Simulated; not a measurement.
# S on Ta(100): change of the work function

How does S on the bridge site change the work function of Ta(100) as the layer fills?

Program: an electronic-structure code. Level of theory: plane-wave DFT, PBE, built-in PAW. Results are calculated unless marked as measured.

### Step 1. Set-up

The cell holds 5 atoms: 5 Ta. Its edges and angles: a = 3.310 Å, b = 3.310 Å, c = 24.620 Å, α = 90.0°, β = 90.0°, γ = 90.0°. Vacuum lies along c.

### Step 2. The clean slab

The bare slab comes first, as the zero from which every change is counted. The two lowest layers are held at bulk places and the upper ones relax. The dipole correction removes the false field that a one-sided slab makes across the periodic vacuum, so each face gets a flat vacuum level of its own.

Contents of input.yaml:

```yaml
crystal:
  lattice:
    - [3.31, 0.0, 0.0]
    - [0.0, 3.31, 0.0]
    - [0.0, 0.0, 24.62]
  atoms:
    - { symbol: Ta, position: [0.0, 0.0, 0.3655564582] }
    - { symbol: Ta, position: [0.5, 0.5, 0.4327782291] }
    - { symbol: Ta, position: [0.0, 0.0, 0.5] }
    - { symbol: Ta, position: [0.5, 0.5, 0.5672217709] }
    - { symbol: Ta, position: [0.0, 0.0, 0.6344435418] }
kpoints:
  mp_grid: { grid: [9, 9, 1] }
hamiltonian:
  xc: pbe
scf:
  occupations: { method: fermi_dirac, width: 0.1 }
  convergence: { dr2_threshold: 1.0e-08 }
efield:
  axis: 3
  dipole_correction: true
  ramp_position: 0.97
  ramp_width: 0.06
relax:
  f_tol: 0.02
  max_steps: 60
  constraints: [{ sites: [0, 1] }]
output:
  write_potential: true
  write_density: true
  volumetric_format: npy
```

On the command line:

```bash
dft run input.yaml --threads 4 --pin off --max-ram 12288MiB --backend cpu --events-out ev --progress --plain --runs-dir out
```

Numbers of over 12 decimals in the logs are rounded to 6 here.

Output:

```text
Engine: dft, aarch64-unknown-linux-gnu
Pseudopotentials: kind: paw
Pseudopotential: Ta, paw, valence charge 13, recommended cutoff 420 eV (normal), Ta.paw
Functional definition: PBE
  parameter kappa = 0.804
  parameter beta = 0.066725
  exchange = pbe_x(kappa = kappa, mu = beta*pi^2/3)
  correlation = pbe_c(beta = beta)
Crystal: 5 atoms, lattice volume = 269.739 Å³
Basis set: ecut = 420 eV, 5323 PW (Γ), exchange–correlation on 48×48×360 points (8 copies of the dense FFT grid, shifted against one another)
Bands: 39, of which v1, the nominal top of the filled ones, is band 33 counted from 1 (32 counted from 0)
Symmetry: 8 space group operations
k-points: 15 of 81
Non-local potential: Ta, projectors of the file, l = 0: 3, l = 1: 2, l = 2: 2, l = 3: 1
PAW form: soft (Blöchl's): semilocal exchange-correlation on the pseudo side does not see the compensation charge
PAW one-centre angular grid: Ta, 590 points (default); XC on 64 Gauss nodes
Initial density: superposition of atomic densities (neutral atoms: chi_scale 0, normalization atom), corrected by the library's trained network
Initial wavefunctions: pseudopotential atomic-orbital guess
Functional: x = pbe(κ = 0.804, μ = 0.219515), c = pbe(β = 0.066725)
SCF iter   1: F=—  HF=-49657.671413 eV  |F-HF|=—  |Δ(HF+E_count)|=         —  Δρ=7.64e-3  dr2=2.10e0  ethr=1.77e-3  p=-0.000 e·Å  D=-5.18e-14 V/Å  ΔV_dip=0.00 eV  dr2_dipole=9.21e-8  V_vac-E_F(+/−)=4.07/4.07 eV  ⟨swp⟩=8.3  Hψ=2783  notcnv=0
efield: sawtooth ramp at fractional position 0.9700 (set: `efield.ramp_position`, or a place that a band, a saddle search or an elastic batch's reference lends), width 0.0600; the density the first Hamiltonian is built on has a dipole p = -0.000 e·Å; the dipole correction subtracts the counter field D = -5.18e-14 V/Å, which shifts the + side's vacuum level by +0.00 eV against the − side's; the planar-averaged density in the ramp window peaks in size at 2.5e-5 e/Å³
preconditioner: auto → LDOS  [metal: Δε(μ)=0.050 eV  Ē_g=3.326 eV  σ=0.100 eV  W_gap=0.12  n_scr=44 (ndim 8)  ℏωp=11.3 eV  f_vac=0.563  D(μ)=5.05/eV (n_scr^D=14)  β→1.0]
SCF iter   2: F=—  HF=-49657.604776 eV  |F-HF|=—  |Δ(HF+E_count)|=   6.66e-2  Δρ=4.13e-3  dr2=6.09e-1  ethr=1.77e-3  p=-0.000 e·Å  D=-1.68e-5 V/Å  ΔV_dip=0.00 eV  dr2_dipole=2.66e-8  V_vac-E_F(+/−)=3.87/3.87 eV  ⟨swp⟩=3.2  Hψ=844  notcnv=0
SCF iter   3: F=—  HF=-49657.585835 eV  |F-HF|=—  |Δ(HF+E_count)|=   1.89e-2  Δρ=6.42e-4  dr2=3.06e-3  ethr=9.36e-4  p=-0.000 e·Å  D=-5.33e-6 V/Å  ΔV_dip=0.00 eV  dr2_dipole=1.01e-9  V_vac-E_F(+/−)=3.94/3.94 eV  ⟨swp⟩=1.8  Hψ=629  notcnv=0
SCF iter   4: F=—  HF=-49657.586913 eV  |F-HF|=—  |Δ(HF+E_count)|=   1.08e-3  Δρ=2.50e-4  dr2=4.88e-4  ethr=4.71e-6  p=-0.000 e·Å  D=-1.10e-6 V/Å  ΔV_dip=0.00 eV  dr2_dipole=1.71e-10  V_vac-E_F(+/−)=3.94/3.94 eV  ⟨swp⟩=2.7  Hψ=830  notcnv=0
SCF iter   5: F=—  HF=-49657.586953 eV  |F-HF|=—  |Δ(HF+E_count)|=   4.02e-5  Δρ=7.03e-5  dr2=3.83e-5  ethr=7.50e-7  p=-0.000 e·Å  D=-4.85e-7 V/Å  ΔV_dip=0.00 eV  dr2_dipole=1.39e-10  V_vac-E_F(+/−)=3.95/3.95 eV  ⟨swp⟩=2.0  Hψ=792  notcnv=0
SCF iter   6: F=—  HF=-49657.586956 eV  |F-HF|=—  |Δ(HF+E_count)|=   3.23e-6  Δρ=1.81e-5  dr2=8.55e-6  ethr=5.90e-8  p=-0.000 e·Å  D=-1.54e-7 V/Å  ΔV_dip=0.00 eV  dr2_dipole=1.05e-11  V_vac-E_F(+/−)=3.95/3.95 eV  ⟨swp⟩=2.3  Hψ=888  notcnv=0
SCF iter   7: F=—  HF=-49657.587032 eV  |F-HF|=—  |Δ(HF+E_count)|=   7.61e-5  Δρ=6.55e-6  dr2=3.30e-7  ethr=1.32e-8  p=-0.000 e·Å  D=-4.20e-8 V/Å  ΔV_dip=0.00 eV  dr2_dipole=8.71e-13  V_vac-E_F(+/−)=3.95/3.95 eV  ⟨swp⟩=2.0  Hψ=742  notcnv=0
SCF iter   8: F=—  HF=-49657.587032 eV  |F-HF|=—  |Δ(HF+E_count)|=   6.90e-8  Δρ=1.81e-6  dr2=2.42e-8  ethr=5.08e-10  p=-0.000 e·Å  D=-1.09e-8 V/Å  ΔV_dip=0.00 eV  dr2_dipole=3.11e-13  V_vac-E_F(+/−)=3.95/3.95 eV  ⟨swp⟩=2.6  Hψ=1154  notcnv=0
SCF iter   9: F=-49657.587032 eV  HF=-49657.587032 eV  |F-HF|=6.98e-10  |Δ(HF+E_count)|=   2.45e-8  Δρ=5.88e-7  dr2=2.21e-9  ethr=1.54e-11  p=-0.000 e·Å  D=-1.16e-8 V/Å  ΔV_dip=0.00 eV  dr2_dipole=4.86e-14  V_vac-E_F(+/−)=3.95/3.95 eV  ⟨swp⟩=10.7  Hψ=4348  notcnv=0
SCF 1 converged in 9 iterations: F = -49657.587032 eV  dr2 = 2.21e-9
  greatest PAW one-centre occupation: 0.999 electrons in one spin orbital (limit 2), on the Ta atom at site 3 (counted from 0), in its partial waves of l = 0
relax step   1: F+E_penalty+E_count = -49657.58703238 eV  Δ(F+E_penalty+E_count) = +0.000e0 eV  max|allowed force component| = 1.426e0 eV/Å  Δτ_max = 0.0000 Å  (9 SCF iters, accepted)
Initial density: handed on by an earlier stage of this run
Initial wavefunctions: those handed on with the density
SCF iter   1: F=—  HF=-49657.969408 eV  |F-HF|=—  |Δ(HF+E_count)|=         —  Δρ=1.66e-2  dr2=7.26e0  ethr=3.10e-3  p=-0.000 e·Å  D=-6.73e-7 V/Å  ΔV_dip=0.00 eV  dr2_dipole=1.39e0  V_vac-E_F(+/−)=4.06/4.06 eV  ⟨swp⟩=7.3  Hψ=1811  notcnv=0
efield: sawtooth ramp at fractional position 0.9700 (set: `efield.ramp_position`, or a place that a band, a saddle search or an elastic batch's reference lends), width 0.0600; the density the first Hamiltonian is built on has a dipole p = -0.000 e·Å; the dipole correction subtracts the counter field D = -6.73e-7 V/Å, which shifts the + side's vacuum level by +0.00 eV against the − side's; the planar-averaged density in the ramp window peaks in size at 3.4e-6 e/Å³
preconditioner: auto → LDOS  [metal: Δε(μ)=0.063 eV  Ē_g=3.414 eV  σ=0.100 eV  W_gap=0.16  n_scr=44 (ndim 8)  ℏωp=11.3 eV  f_vac=0.572  D(μ)=4.70/eV (n_scr^D=12)  β→1.0]
SCF iter   2: F=—  HF=-49657.660138 eV  |F-HF|=—  |Δ(HF+E_count)|=   3.09e-1  Δρ=7.77e-3  dr2=7.41e-1  ethr=3.10e-3  p=0.013 e·Å  D=8.74e-3 V/Å  ΔV_dip=-0.22 eV  dr2_dipole=1.10e-4  V_vac-E_F(+/−)=3.78/4.00 eV  ⟨swp⟩=3.3  Hψ=1042  notcnv=0
SCF iter   3: F=—  HF=-49657.607465 eV  |F-HF|=—  |Δ(HF+E_count)|=   5.27e-2  Δρ=2.60e-3  dr2=1.10e-1  ethr=1.14e-3  p=0.011 e·Å  D=7.59e-3 V/Å  ΔV_dip=-0.19 eV  dr2_dipole=3.04e-3  V_vac-E_F(+/−)=3.79/3.98 eV  ⟨swp⟩=3.0  Hψ=897  notcnv=0
SCF iter   4: F=—  HF=-49657.597517 eV  |F-HF|=—  |Δ(HF+E_count)|=   9.95e-3  Δρ=3.79e-4  dr2=1.59e-3  ethr=1.70e-4  p=0.014 e·Å  D=9.51e-3 V/Å  ΔV_dip=-0.23 eV  dr2_dipole=2.98e-5  V_vac-E_F(+/−)=3.74/3.97 eV  ⟨swp⟩=2.0  Hψ=761  notcnv=0
SCF iter   5: F=—  HF=-49657.597011 eV  |F-HF|=—  |Δ(HF+E_count)|=   5.06e-4  Δρ=1.95e-4  dr2=5.33e-4  ethr=2.45e-6  p=0.017 e·Å  D=1.12e-2 V/Å  ΔV_dip=-0.28 eV  dr2_dipole=2.74e-5  V_vac-E_F(+/−)=3.70/3.97 eV  ⟨swp⟩=3.0  Hψ=973  notcnv=0
[...]
SCF iter   5: F=—  HF=-49657.738046 eV  |F-HF|=—  |Δ(HF+E_count)|=   1.92e-4  Δρ=1.23e-4  dr2=1.31e-4  ethr=1.22e-6  p=0.014 e·Å  D=9.22e-3 V/Å  ΔV_dip=-0.23 eV  dr2_dipole=1.13e-7  V_vac-E_F(+/−)=3.74/3.96 eV  ⟨swp⟩=2.6  Hψ=904  notcnv=0
SCF iter   6: F=—  HF=-49657.738040 eV  |F-HF|=—  |Δ(HF+E_count)|=   5.18e-6  Δρ=4.30e-5  dr2=2.29e-5  ethr=2.02e-7  p=0.012 e·Å  D=8.30e-3 V/Å  ΔV_dip=-0.20 eV  dr2_dipole=9.12e-6  V_vac-E_F(+/−)=3.76/3.96 eV  ⟨swp⟩=2.1  Hψ=788  notcnv=0
SCF iter   7: F=—  HF=-49657.738043 eV  |F-HF|=—  |Δ(HF+E_count)|=   2.41e-6  Δρ=1.02e-5  dr2=1.64e-6  ethr=3.52e-8  p=0.012 e·Å  D=7.97e-3 V/Å  ΔV_dip=-0.20 eV  dr2_dipole=2.97e-8  V_vac-E_F(+/−)=3.76/3.96 eV  ⟨swp⟩=2.1  Hψ=794  notcnv=0
SCF iter   8: F=—  HF=-49657.738115 eV  |F-HF|=—  |Δ(HF+E_count)|=   7.17e-5  Δρ=3.59e-6  dr2=1.22e-7  ethr=2.53e-9  p=0.012 e·Å  D=7.87e-3 V/Å  ΔV_dip=-0.19 eV  dr2_dipole=1.10e-9  V_vac-E_F(+/−)=3.77/3.96 eV  ⟨swp⟩=2.1  Hψ=813  notcnv=0
SCF iter   9: F=—  HF=-49657.738115 eV  |F-HF|=—  |Δ(HF+E_count)|=   2.45e-8  Δρ=1.36e-6  dr2=1.72e-8  ethr=1.54e-11  p=0.012 e·Å  D=7.85e-3 V/Å  ΔV_dip=-0.19 eV  dr2_dipole=5.00e-10  V_vac-E_F(+/−)=3.77/3.96 eV  ⟨swp⟩=11.7  Hψ=4717  notcnv=0
SCF iter  10: F=-49657.738115 eV  HF=-49657.738115 eV  |F-HF|=3.64e-10  |Δ(HF+E_count)|=   1.01e-8  Δρ=3.33e-7  dr2=1.53e-9  ethr=1.54e-11  p=0.012 e·Å  D=7.84e-3 V/Å  ΔV_dip=-0.19 eV  dr2_dipole=5.18e-16  V_vac-E_F(+/−)=3.77/3.96 eV  ⟨swp⟩=10.3  Hψ=4110  notcnv=0
SCF 3 converged in 10 iterations: F = -49657.738115 eV  dr2 = 1.53e-9
relax step   3: F+E_penalty+E_count = -49657.73811456 eV  Δ(F+E_penalty+E_count) = -1.410e-1 eV  max|allowed force component| = 1.827e-1 eV/Å  Δτ_max = 0.1675 Å  (10 SCF iters, accepted)
[...]
relax step   4: F+E_penalty+E_count = -49657.74034034 eV  Δ(F+E_penalty+E_count) = -2.226e-3 eV  max|allowed force component| = 6.699e-2 eV/Å  Δτ_max = 0.0495 Å  (9 SCF iters, accepted)
SCF iter   1: F=—  HF=-49657.742128 eV  |F-HF|=—  |Δ(HF+E_count)|=         —  Δρ=1.17e-3  dr2=3.16e-2  ethr=6.95e-4  p=0.012 e·Å  D=7.86e-3 V/Å  ΔV_dip=-0.19 eV  dr2_dipole=4.08e-3  V_vac-E_F(+/−)=3.77/3.97 eV  ⟨swp⟩=2.1  Hψ=896  notcnv=0
efield: sawtooth ramp at fractional position 0.9700 (set: `efield.ramp_position`, or a place that a band, a saddle search or an elastic batch's reference lends), width 0.0600; the density the first Hamiltonian is built on has a dipole p = 0.012 e·Å; the dipole correction subtracts the counter field D = 7.86e-3 V/Å, which shifts the + side's vacuum level by -0.19 eV against the − side's; the planar-averaged density in the ramp window peaks in size at 2.9e-6 e/Å³
preconditioner: auto → LDOS  [metal: Δε(μ)=0.024 eV  Ē_g=3.350 eV  σ=0.100 eV  W_gap=0.06  n_scr=44 (ndim 8)  ℏωp=11.3 eV  f_vac=0.570  D(μ)=4.85/eV (n_scr^D=14)  β→1.0]
SCF iter   2: F=—  HF=-49657.741661 eV  |F-HF|=—  |Δ(HF+E_count)|=   4.67e-4  Δρ=6.99e-4  dr2=1.37e-2  ethr=4.86e-5  p=0.014 e·Å  D=9.19e-3 V/Å  ΔV_dip=-0.23 eV  dr2_dipole=1.36e-3  V_vac-E_F(+/−)=3.74/3.96 eV  ⟨swp⟩=1.7  Hψ=746  notcnv=0
SCF iter   3: F=—  HF=-49657.741048 eV  |F-HF|=—  |Δ(HF+E_count)|=   6.13e-4  Δρ=1.62e-4  dr2=4.35e-4  ethr=2.10e-5  p=0.012 e·Å  D=8.31e-3 V/Å  ΔV_dip=-0.20 eV  dr2_dipole=5.53e-5  V_vac-E_F(+/−)=3.76/3.96 eV  ⟨swp⟩=2.0  Hψ=660  notcnv=0
SCF iter   4: F=—  HF=-49657.741003 eV  |F-HF|=—  |Δ(HF+E_count)|=   4.51e-5  Δρ=3.98e-5  dr2=2.26e-5  ethr=6.69e-7  p=0.012 e·Å  D=8.25e-3 V/Å  ΔV_dip=-0.20 eV  dr2_dipole=4.36e-6  V_vac-E_F(+/−)=3.76/3.96 eV  ⟨swp⟩=2.3  Hψ=823  notcnv=0
SCF iter   5: F=—  HF=-49657.741001 eV  |F-HF|=—  |Δ(HF+E_count)|=   1.83e-6  Δρ=9.82e-6  dr2=1.27e-6  ethr=3.47e-8  p=0.012 e·Å  D=8.18e-3 V/Å  ΔV_dip=-0.20 eV  dr2_dipole=7.05e-8  V_vac-E_F(+/−)=3.76/3.96 eV  ⟨swp⟩=2.6  Hψ=893  notcnv=0
SCF iter   6: F=—  HF=-49657.741073 eV  |F-HF|=—  |Δ(HF+E_count)|=   7.18e-5  Δρ=2.82e-6  dr2=1.17e-7  ethr=1.96e-9  p=0.012 e·Å  D=8.14e-3 V/Å  ΔV_dip=-0.20 eV  dr2_dipole=5.48e-8  V_vac-E_F(+/−)=3.76/3.96 eV  ⟨swp⟩=2.3  Hψ=877  notcnv=0
SCF iter   7: F=-49657.741073 eV  HF=-49657.741073 eV  |F-HF|=8.08e-10  |Δ(HF+E_count)|=   1.92e-8  Δρ=8.41e-7  dr2=7.64e-9  ethr=1.54e-11  p=0.012 e·Å  D=8.11e-3 V/Å  ΔV_dip=-0.20 eV  dr2_dipole=1.77e-9  V_vac-E_F(+/−)=3.76/3.96 eV  ⟨swp⟩=9.9  Hψ=4702  notcnv=0
SCF 5 converged in 7 iterations: F = -49657.741073 eV  dr2 = 7.64e-9
relax step   5: F+E_penalty+E_count = -49657.74107288 eV  Δ(F+E_penalty+E_count) = -7.325e-4 eV  max|allowed force component| = 8.225e-3 eV/Å  Δτ_max = 0.0188 Å  (7 SCF iters, accepted)
NSCF: frozen V_eff on 15 k-points
the band table was solved once a step of the walk had ended and its energy, with any forces and stress, was formed, with the checks that follow a solve (2707 applications of the Hamiltonian). They found nothing against the state; the energy, forces and stress were not computed again (output.eigenvalues in the input reference)
WARN: The output density's exchange-correlation potential varies sharply where the density is thin. Do not read a vacuum level from v_tot or v_xc, or from such a field of the output density. On a cell that repeats whose density bears no net charge and no dipole along the vacuum's axis use v_es (v_loc + v_h of the components); under efield.dipole_correction with no amplitude use v_es + v_field, which holds any externa [...]
SCF converged after 7 iterations
Free energy (F): -49657.741073 eV
Harris-Foulkes:  -49657.741073 eV  (|F-HF|=8.08e-10)
Internal energy: -49657.577417 eV  (E = F + TS)
E sigma→0 (E₀):  -49657.659245 eV
Entropy (-TS):   -0.163656 eV (-32.731 meV/atom)
Fermi energy:    3.905146 eV
Dipole field:    D = 0.008065 V/Å  (p = 0.012023 e·Å, saw-weighted, corrected)
Work function:   Φ+ = 3.7655 eV   Φ− = 3.9640 eV
Levels:          The Fermi level and band energies are counted from a zero that moves with the ramp; work functions are not
--- Per-component energies (eV) ---
  E_band       = -1498.162830
  E_kinetic    = 1819.863859
  E_local      = -67324.335960  (includes V_loc(G=0)·N_el)
  E_nonlocal   = 73.941549
  E_hartree    = 32753.870003
  E_xc         = -1086.490539
  E_vxc        = -1012.432374  (∫ρ·V_xc dr)
  E_paw        = -41981.997804  (= ΣΔE_a)
  E_vpaw       = -562.968548  (= ΣTr[D̂ρ^β])
  E_aug_tail   = 0.000731  (compensation charges beyond the density's cutoff)
  E_efield     = 0.000048  (sawtooth field / dipole correction)
  E_vefield    = 0.011016  (∫n·V_field dr)
  E_ewald      = 26087.570698
  E_smearing   = -0.163656  (= −TS)
  E_closure    = -0.000000  (closes the sum)
  Σ components = -49657.741073   (vs F -49657.741073, Δ=0.00e0)
--- Forces (eV/Å), atoms counted from 1 ---
  atom   1  Ta    -0.00000000     0.00000000     1.36611330
  atom   2  Ta    -0.00000000     0.00000000    -1.35868020
  atom   3  Ta     0.00000000     0.00000000    -0.00822450
  atom   4  Ta     0.00000000     0.00000000     0.00800338
  atom   5  Ta    -0.00000000     0.00000000    -0.00717347
  max |Σ_I F_I| component: 3.85e-5 eV/Å
--- Band table (eV; the first three rows and the last of 15) ---
  k-point 0: bands = [... 29 lower, 3.9340, 4.3483, 4.3483, 4.4522, 4.5664, 4.5664, 4.9817, 5.0054, ... 2 higher]
  k-point 1: bands = [... 29 lower, 3.8567, 3.8605, 4.0692, 4.1996, 4.5480, 4.6220, 4.7002, 4.9466, ... 2 higher]
  k-point 2: bands = [... 29 lower, 3.2498, 3.4344, 3.6731, 4.0826, 4.2626, 4.3790, 4.9961, 5.3365, ... 2 higher]
  k-point 14: bands = [... 29 lower, 2.6925, 2.7147, 3.5400, 3.7094, 5.5045, 5.6313, 5.8565, 5.8573, ... 2 higher]
--- Relaxed structure (5 steps of the walk, 5 accepted, 0 SCFs on fresh bases) ---
  F+E_penalty+E_count = -49657.74107288 eV   max|allowed force component| = 8.225e-3 eV/Å
  atoms:
    - { symbol: Ta, position: [0.0, 0.0, 0.3655564582] }
    - { symbol: Ta, position: [0.5, 0.5, 0.4327782291] }
    - { symbol: Ta, position: [0, 0.0, 0.500535] }
    - { symbol: Ta, position: [0.5, 0.5, 0.569149] }
    - { symbol: Ta, position: [0, 0.0, 0.627752] }
```

Run time: 20 s. Hardware: 4 threads of Arm Neoverse V1, shared host; peak memory 0.59 GiB.

Step by step:

```tsv
step	energy less that of the first step (eV)	largest force component (eV/Å)
1	0.0000	1.4257
2	-0.0100	1.9585
3	-0.1511	0.1827
4	-0.1533	0.0670
5	-0.1540	0.0082
```

Forces are held to the 8 operations that the run works with; a distortion that breaks them can't arise in this run.

The atoms that moved most (Å):

```tsv
atom	dx	dy	dz	length
Ta5	0.000	0.000	-0.165	0.165
Ta4	0.000	0.000	0.047	0.047
Ta3	0.000	0.000	0.013	0.013
```

Final coordinates:

```cif
data_structure
_symmetry_space_group_name_H-M 'P 1'
_symmetry_Int_Tables_number 1
_cell_length_a 3.3100
_cell_length_b 3.3100
_cell_length_c 24.6200
_cell_angle_alpha 90.000
_cell_angle_beta 90.000
_cell_angle_gamma 90.000
_cell_volume 269.74
loop_
_atom_site_label
_atom_site_type_symbol
_atom_site_fract_x
_atom_site_fract_y
_atom_site_fract_z
_atom_site_occupancy
Ta1 Ta 0.00000 0.00000 0.36556 1
Ta2 Ta 0.50000 0.50000 0.43278 1
Ta3 Ta 0.00000 0.00000 0.50053 1
Ta4 Ta 0.50000 0.50000 0.56915 1
Ta5 Ta 0.00000 0.00000 0.62775 1
```

Numbers from this step:

```
energy at zero smearing        : -49657.6592 eV
work function, upper face      : 3.765 eV
work function, lower face      : 3.964 eV
dipole along the normal        : 0.01202 e·Å
step between the vacuum levels : -0.1986 eV
```

Running mean over 1.655 Å of the planar mean; the ramp of the sawtooth is left out. Table of electron's electrostatic potential energy less the Fermi level by z:

```tsv
z (Å)	electron's electrostatic potential energy less the Fermi level (eV)
3.5	3.96
4.0	3.96
4.5	3.96
5.0	3.95
5.5	3.92
6.0	3.84
6.5	3.61
7.0	2.98
7.5	1.23
8.0	-2.61
8.5	-7.25
9.0	-9.78
9.5	-10.3
10.0	-10.2
10.5	-10.1
11.0	-10.0
11.5	-10.0
12.0	-10.1
12.5	-9.99
13.0	-9.83
13.5	-9.96
14.0	-10.7
14.5	-11.9
15.0	-11.9
15.5	-10.3
16.0	-6.91
16.5	-2.14
17.0	1.42
17.5	2.95
18.0	3.48
18.5	3.66
19.0	3.73
19.5	3.75
20.0	3.76
20.5	3.76
21.0	3.76
21.5	3.76
```

The relaxation took 5 steps and lowered the energy by 0.15 eV; the largest force on the free atoms ends at 0.0082 eV/Å.

The work function of the upper face is 3.77 eV.

(Part 1 of 5 ends here.)

[Logs are printed without paths, hosts, clocks, repeated set-up lines and the standing remarks that a program may print on its own settings, such as how far it seeks lower states.]

[Hosts, paths, dates, database ids (printed as entryN), source tags and the programs' standing remarks are cut or masked in the printed files.]

[Maps of the electrostatic potential energy from the program leave out the sawtooth potential of an applied field or a dipole correction, so their vacuum need not be flat; planar profiles and work functions include it.]
